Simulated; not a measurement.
# Simulated STM of V(100)-(2x1)-Sb surface alloy, part 3 of 3

Wanted: filled- and empty-state images of V(100)-(2x1)-Sb surface alloy.

Plane-wave DFT, PBE, built-in PAW (the session's first sound run).

So far, work function, upper face (eV): step 2 (relaxation) 3.87; step 3 (band densities for the images) 3.87.

### Step 4. The same run with other settings

Level of this step: plane-wave DFT, PBE, built-in PAW; Tersoff-Hamann images.

A run with a changed input: it repeats the earlier run that gave the images with kpoints.mp_grid.grid from [10, 20, 1] to [3, 5, 1]; its output block differs too.

Contents of input.yaml:

```yaml
crystal:
  lattice:
    - [6.04, 0.0, 0.0]
    - [0.0, 3.02, 0.0]
    - [0.0, 0.0, 23.34]
  atoms:
    - { symbol: V, position: [0.0, 0.0, 0.3641816624] }
    - { symbol: V, position: [0.5, 0.0, 0.3641816624] }
    - { symbol: V, position: [0.25, 0.5, 0.4288774636] }
    - { symbol: V, position: [0.75, 0.5, 0.4288774636] }
    - { symbol: V, position: [0.0, 0.0, 0.4885976805] }
    - { symbol: V, position: [0.5, 0.0, 0.4918721461] }
    - { symbol: V, position: [0.2380142652, 0.5, 0.5554809878] }
    - { symbol: V, position: [0.7619857348, 0.5, 0.5554809878] }
    - { symbol: V, position: [0.0, 0.0, 0.6094128497] }
    - { symbol: Sb, position: [0.5, 0.0, 0.6323059076] }
kpoints:
  mp_grid: { grid: [3, 5, 1] }
hamiltonian:
  xc: pbe
scf:
  occupations: { method: fermi_dirac, width: 0.05 }
  convergence: { dr2_threshold: 1.0e-09 }
  n_extra_bands: 22
efield:
  axis: 3
  dipole_correction: true
  ramp_position: 0.97
  ramp_width: 0.06
output:
  band_densities: [{ e_range: [-0.5, 0] }, { e_range: [0, 0.5] }]
  write_potential: true
  write_density: true
  volumetric_format: npy
```

Started as:

```console
> dft run input.yaml --threads 4 --pin off --max-ram 6144MiB --backend cpu --events-out ev --progress --plain --runs-dir out
```

Numbers of over 12 decimals in the logs are rounded to 6 here.

What it wrote:

```text
[...]
Crystal: 10 atoms, lattice volume = 425.740 Å³
Basis set: ecut = 420 eV, 8285 PW (Γ)
Bands: 88, of which v1, the nominal top of the filled ones, is band 66 counted from 1 (65 counted from 0)
Symmetry: 4 space group operations
[...]
k-points: 6 of 15
[...]
SCF iter   1: F=—  HF=-32692.464431 eV  |F-HF|=—  |Δ(HF+E_count)|=         —  Δρ=1.12e-2  dr2=4.76e0  ethr=1.77e-3  p=0.030 e·Å  D=1.27e-2 V/Å  ΔV_dip=-0.30 eV  dr2_dipole=1.79e0  V_vac-E_F(+/−)=3.59/3.89 eV  ⟨swp⟩=8.8  Hψ=2233  notcnv=0  defer=5
[...]
SCF iter  14: F=-32692.390602 eV  HF=-32692.390602 eV  |F-HF|=3.38e-10  |Δ(HF+E_count)|=  4.55e-10  Δρ=2.85e-7  dr2=5.92e-10  ethr=1.00e-12  p=0.005 e·Å  D=2.11e-3 V/Å  ΔV_dip=-0.05 eV  dr2_dipole=6.33e-14  V_vac-E_F(+/−)=3.81/3.86 eV  ⟨swp⟩=11.5  Hψ=1485  notcnv=0
SCF 1 converged in 14 iterations: F = -32692.390602 eV  dr2 = 5.92e-10
[...]
SCF converged after 14 iterations
Free energy (F): -32692.390602 eV
[...]
Internal energy: -32692.311122 eV  (E = F + TS)
E sigma→0 (E₀):  -32692.350862 eV
Entropy (-TS):   -0.079480 eV (-7.948 meV/atom)
Fermi energy:    3.128807 eV
Dipole field:    D = 0.002108 V/Å  (p = 0.004960 e·Å, saw-weighted, corrected)
Work function:   Φ+ = 3.8124 eV   Φ− = 3.8616 eV
[...]
--- Band table (eV; the first three rows and the last of 6) ---
  k-point 0: bands = [... 62 lower, 3.1193, 3.1855, 3.3567, 3.3571, 3.4301, 3.4492, 3.5153, 3.6299, ... 18 higher]
  k-point 1: bands = [... 62 lower, 2.7438, 2.8540, 2.8806, 3.0999, 3.1834, 3.3814, 3.4541, 3.6938, ... 18 higher]
  k-point 2: bands = [... 62 lower, 2.6971, 2.7207, 2.8066, 2.8946, 3.2228, 3.3883, 3.4693, 3.8264, ... 18 higher]
  k-point 5: bands = [... 62 lower, 2.3935, 2.4576, 2.5839, 2.7438, 2.8140, 3.2480, 3.4364, 3.5689, ... 18 higher]
--- Band densities, each state counted as filled ---
  window                                       electrons  max residual (eV)  cut levels
  e_range: [-0.5, 0]                            6.933333             2.9e-6           0
  e_range: [0, 0.5]                             7.466667             3.1e-5           0
```

Wall time 3.6 s (4 threads of AMD EPYC 9B45 (Zen 5), shared host); peak memory 1.2 GiB.

```csv
quantity,this run,earlier run,difference
"work function, upper face (eV)",3.812,3.866,-0.053
dipole along the normal (e·Å),0.004960,-6.51e-4,0.0056
decay constant at -0.5 V (Å⁻¹),1.143,1.178,-0.034
"corrugation at -0.5 V, setpoint from 3 Å (Å)",0.4740,0.5176,-0.044
decay constant at +0.5 V (Å⁻¹),1.072,1.051,0.021
"corrugation at +0.5 V, setpoint from 3 Å (Å)",0.3846,0.2589,0.13
```

What moves beyond 0.01 in its unit (for the dipole 0.5 % and 5e-5 e·Å, for corrugations under 0.1 Å a tenth of their size): dipole along the normal (+0.00561 e·Å), corrugation at +0.5 V, setpoint from 3 Å (+0.126 Å), work function, upper face (-0.0531 eV), corrugation at -0.5 V, setpoint from 3 Å (-0.0436 Å) and decay constant at -0.5 V (-0.0342 Å⁻¹), among others.

The change shows in the results, which are not taken further.

### Step 5. A changed input

Another changed input: it repeats the earlier run that gave the images with scf.eigensolver.kind to davidson and scf.lower_state_search to light; its output block differs too.

input.yaml: that of step 4 with these lines changed.

```diff
@@ -17,3 +17,3 @@
 kpoints:
-  mp_grid: { grid: [3, 5, 1] }
+  mp_grid: { grid: [10, 20, 1] }
 hamiltonian:
@@ -24,2 +24,4 @@
   n_extra_bands: 22
+  eigensolver: { kind: davidson }
+  lower_state_search: light
 efield:
```

What it wrote:

```text
[...]
Crystal: 10 atoms, lattice volume = 425.740 Å³
Basis set: ecut = 420 eV, 8285 PW (Γ)
Bands: 88, of which v1, the nominal top of the filled ones, is band 66 counted from 1 (65 counted from 0)
Symmetry: 4 space group operations
[...]
k-points: 66 of 200
[...]
SCF iter   1: F=—  HF=-32692.455514 eV  |F-HF|=—  |Δ(HF+E_count)|=         —  Δρ=1.22e-2  dr2=5.79e0  ethr=1.77e-3  p=0.030 e·Å  D=1.27e-2 V/Å  ΔV_dip=-0.30 eV  dr2_dipole=2.19e0  V_vac-E_F(+/−)=3.61/3.91 eV  ⟨swp⟩=6.2  Hψ=24201  notcnv=0
[...]
SCF iter   3: F=—  HF=-32692.375377 eV  |F-HF|=—  |Δ(HF+E_count)|=   1.76e-2  Δρ=2.15e-3  dr2=3.91e-2  ethr=2.54e-5  p=-0.007 e·Å  D=-2.99e-3 V/Å  ΔV_dip=0.07 eV  dr2_dipole=3.91e-3  V_vac-E_F(+/−)=3.87/3.80 eV  ⟨swp⟩=7.3  Hψ=27854  notcnv=0  defer=51
eigensolver tolerance schedule calibrated: the retry pair's looser diagonalisation under-reported the residual by θ = 0.14 (0.11/decade); ethr = c·dr2/N_el runs at the constant in force after the calibration composes with the one it found (an armed cap, an earlier calibration), c = 9.0e-2
SCF iter   4: F=—  HF=-32692.372975 eV  |F-HF|=—  |Δ(HF+E_count)|=   2.40e-3  Δρ=3.02e-4  dr2=1.04e-3  ethr=2.54e-5  p=-0.006 e·Å  D=-2.35e-3 V/Å  ΔV_dip=0.05 eV  dr2_dipole=4.53e-4  V_vac-E_F(+/−)=3.87/3.82 eV  ⟨swp⟩=4.4  Hψ=11246  notcnv=0  defer=38
[...]
SCF iter  16: F=-32692.373390 eV  HF=-32692.373390 eV  |F-HF|=4.37e-11  |Δ(HF+E_count)|=  4.73e-11  Δρ=1.28e-7  dr2=1.43e-10  ethr=2.17e-12 (applied; sched 1.00e-12)  p=-0.001 e·Å  D=-2.76e-4 V/Å  ΔV_dip=0.01 eV  dr2_dipole=6.52e-14  V_vac-E_F(+/−)=3.87/3.86 eV  ⟨swp⟩=2.0  Hψ=10421  notcnv=0
SCF 1 converged in 16 iterations: F = -32692.373390 eV  dr2 = 1.43e-10
[...]
SCF converged after 16 iterations
Free energy (F): -32692.373390 eV
[...]
Internal energy: -32692.279445 eV  (E = F + TS)
E sigma→0 (E₀):  -32692.326417 eV
Entropy (-TS):   -0.093945 eV (-9.394 meV/atom)
Fermi energy:    3.104070 eV
Dipole field:    D = -0.000276 V/Å  (p = -0.000650 e·Å, saw-weighted, corrected)
Work function:   Φ+ = 3.8656 eV   Φ− = 3.8591 eV
[...]
--- Band table (eV; the first three rows and the last of 66) ---
  k-point 0: bands = [... 62 lower, 3.0988, 3.1671, 3.3256, 3.3304, 3.4136, 3.4203, 3.4976, 3.6247, ... 18 higher]
  k-point 1: bands = [... 62 lower, 3.0757, 3.2361, 3.2864, 3.3196, 3.3293, 3.4278, 3.5284, 3.6064, ... 18 higher]
  k-point 2: bands = [... 62 lower, 3.0096, 3.1089, 3.2099, 3.2661, 3.3895, 3.4986, 3.5359, 3.5499, ... 18 higher]
  k-point 65: bands = [... 62 lower, 2.3130, 2.4158, 2.5724, 2.6541, 2.8662, 3.3726, 3.3863, 3.4186, ... 18 higher]
--- Band densities, each state counted as filled ---
  window                                       electrons  max residual (eV)  cut levels
  e_range: [-0.5, 0]                            6.500000             1.3e-5           0
  e_range: [0, 0.5]                             7.740000             2.7e-4           0
```

The job ended after 43 s (4 threads; peak memory 2.5 GiB; 2.8 min of CPU time).

This step gave:

| Property | Result |
| --- | --- |
| dipole along the normal | -6.50e-4 e·Å |

Tip height over the top atom over a1 and a2. Constant current at the density 6.595e-05 e/Å^3, sample bias -0.5 V.

Ten even steps from '_' (2.79 Å) to '@' (3.31 Å):
```
__________..--++##%%@@@@@@@@%%**==::..________
__________..--++##%%@@@@@@@@##**==::..________
__________..--++**%%@@@@@@%%##**==::..________
....______..--==**##%%@@%%%%##++==::..______..
......____..::==**##%%%%%%##**++--::..____....
........__..::==++**##%%####**==--....__......
::::........::--==**######**++==::..........::
::::::........::==++******++==--::........::::
::::::....__..::--==++**++++==--....__....::::
::::::....__....--==++++++==--::..____..::::::
--::::....____..::--==++====--::..____..::::--
--::::....____..::--========--::..____..::::--
--::::....____..::--==++====--::..____..::::--
::::::....__....--==++++++==--::..____..::::::
::::::....__..::--==++**++++==--....__....::::
::::::........::==++******++==--::........::::
::::........::--==**######**++==::..........::
........__..::==++**##%%####**==--....__......
......____..::==**##%%%%%%##**++--::..____....
....______..--==**##%%@@%%%%##++==::..______..
__________..--++**%%@@@@@@%%##**==::..________
__________..--++##%%@@@@@@@@##**==::..________
__________..--++##%%@@@@@@@@%%**==::..________
__________..--++##%%@@@@@@@@%%**==::..________
```
Columns: a1 from 0 to 0.978; rows upwards: a2 from 0 to 0.958.

Tip height over the top atom over a1 and a2. Constant current at the density 1.316e-04 e/Å^3, sample bias +0.5 V.

Ten even steps from '_' (2.91 Å) to '@' (3.17 Å):
```
..........::--++**%%@@@@@@%%##**==::..........
..........::--==**%%@@@@@@%%##++==::..........
............--==**##%%@@@@%%##++--::..........
............::==++##%%%%%%##**==--::..........
............::--++**########++==::............
::::..........--==++**##****++--::..........::
::::......__..::--==++**++++==--....__....::::
::::::..____....::--==++++==--::..____....::::
::::::..______..::----====--::..______....::::
::::::..________..::------::::..______....::::
::::::..________..::::--::::..________....::::
--::::..________....::::::::..________....::::
::::::..________..::::--::::..________....::::
::::::..________..::------::::..______....::::
::::::..______..::----====--::..______....::::
::::::..____....::--==++++==--::..____....::::
::::......__..::--==++**++++==--....__....::::
::::..........--==++**##****++--::..........::
............::--++**########++==::............
............::==++##%%%%%%##**==--::..........
............--==**##%%@@@@%%##++--::..........
..........::--==**%%@@@@@@%%##++==::..........
..........::--++**%%@@@@@@%%##**==::..........
..........::--++**%%@@@@@@@@##**==::..........
```
Columns: a1 from 0 to 0.978; rows upwards: a2 from 0 to 0.958.

```csv
quantity,this run,earlier run,difference
"work function, upper face (eV)",3.866,3.866,-3.9e-6
dipole along the normal (e·Å),-6.50e-4,-6.51e-4,1.1e-6
decay constant at -0.5 V (Å⁻¹),1.178,1.178,4.6e-7
"corrugation at -0.5 V, setpoint from 3 Å (Å)",0.5176,0.5176,-5.9e-7
decay constant at +0.5 V (Å⁻¹),1.051,1.051,2.8e-6
"corrugation at +0.5 V, setpoint from 3 Å (Å)",0.2589,0.2589,5.1e-7
```

Nothing in the table moves by 0.01 in its unit (for the dipole 0.5 % and 5e-5 e·Å). The run took 16 SCF cycles against 13.

### Step 6. Summary of results

- work function: 3.87 eV
- filled states, sample bias -0.1 V, setpoint the mean density at 3 Å: corrugation 0.28 Å, highest over Sb
- filled states, sample bias -0.1 V, setpoint the mean density at 5 Å: corrugation 0.20 Å, highest over Sb
- filled states, sample bias -0.5 V, setpoint the mean density at 3 Å: corrugation 0.52 Å, highest over Sb
- filled states, sample bias -0.5 V, setpoint the mean density at 5 Å: corrugation 0.36 Å, highest over Sb
- filled states, sample bias -1 V, setpoint the mean density at 3 Å: corrugation 0.58 Å, highest over Sb
- filled states, sample bias -1 V, setpoint the mean density at 5 Å: corrugation 0.37 Å, highest over Sb
- empty states, sample bias +0.1 V, setpoint the mean density at 3 Å: corrugation 0.31 Å, highest over Sb
- empty states, sample bias +0.1 V, setpoint the mean density at 5 Å: corrugation 0.060 Å, highest over Sb
- empty states, sample bias +0.5 V, setpoint the mean density at 3 Å: corrugation 0.26 Å, highest over Sb
- empty states, sample bias +0.5 V, setpoint the mean density at 5 Å: corrugation 0.084 Å, highest over Sb
- empty states, sample bias +1 V, setpoint the mean density at 3 Å: corrugation 0.19 Å, highest over Sb
- empty states, sample bias +1 V, setpoint the mean density at 5 Å: corrugation 0.077 Å, highest over V

The bright spots lie over Sb in the filled states and over Sb or, by bias and height, over V in the empty states, with corrugations from 0.060 to 0.58 Å. Between 3 and 5 Å the density falls as exp(−2κz) with κ from 0.98 to 1.18 Å⁻¹, so the current drops by a factor of 7.1 to 11 per ångström. Windows of 0.1 eV or less hold few states of the mesh, so their images are sensitive to sampling. The Tersoff-Hamann model takes an s-wave tip and leaves out forces between tip and sample. The in-plane cell was held at the value typed in, not relaxed. The main runs have no spin polarisation; a magnetic state could lie lower and would change these results. Spin-orbit coupling is left out, which matters for the bands of elements this heavy.

[Logs are printed without paths, hosts, clocks, repeated set-up lines and the standing remarks that a program may print on its own settings, such as how far it seeks lower states.]

[Hosts, paths, dates, database ids (printed as entryN), source tags and the programs' standing remarks are cut or masked in the printed files.]
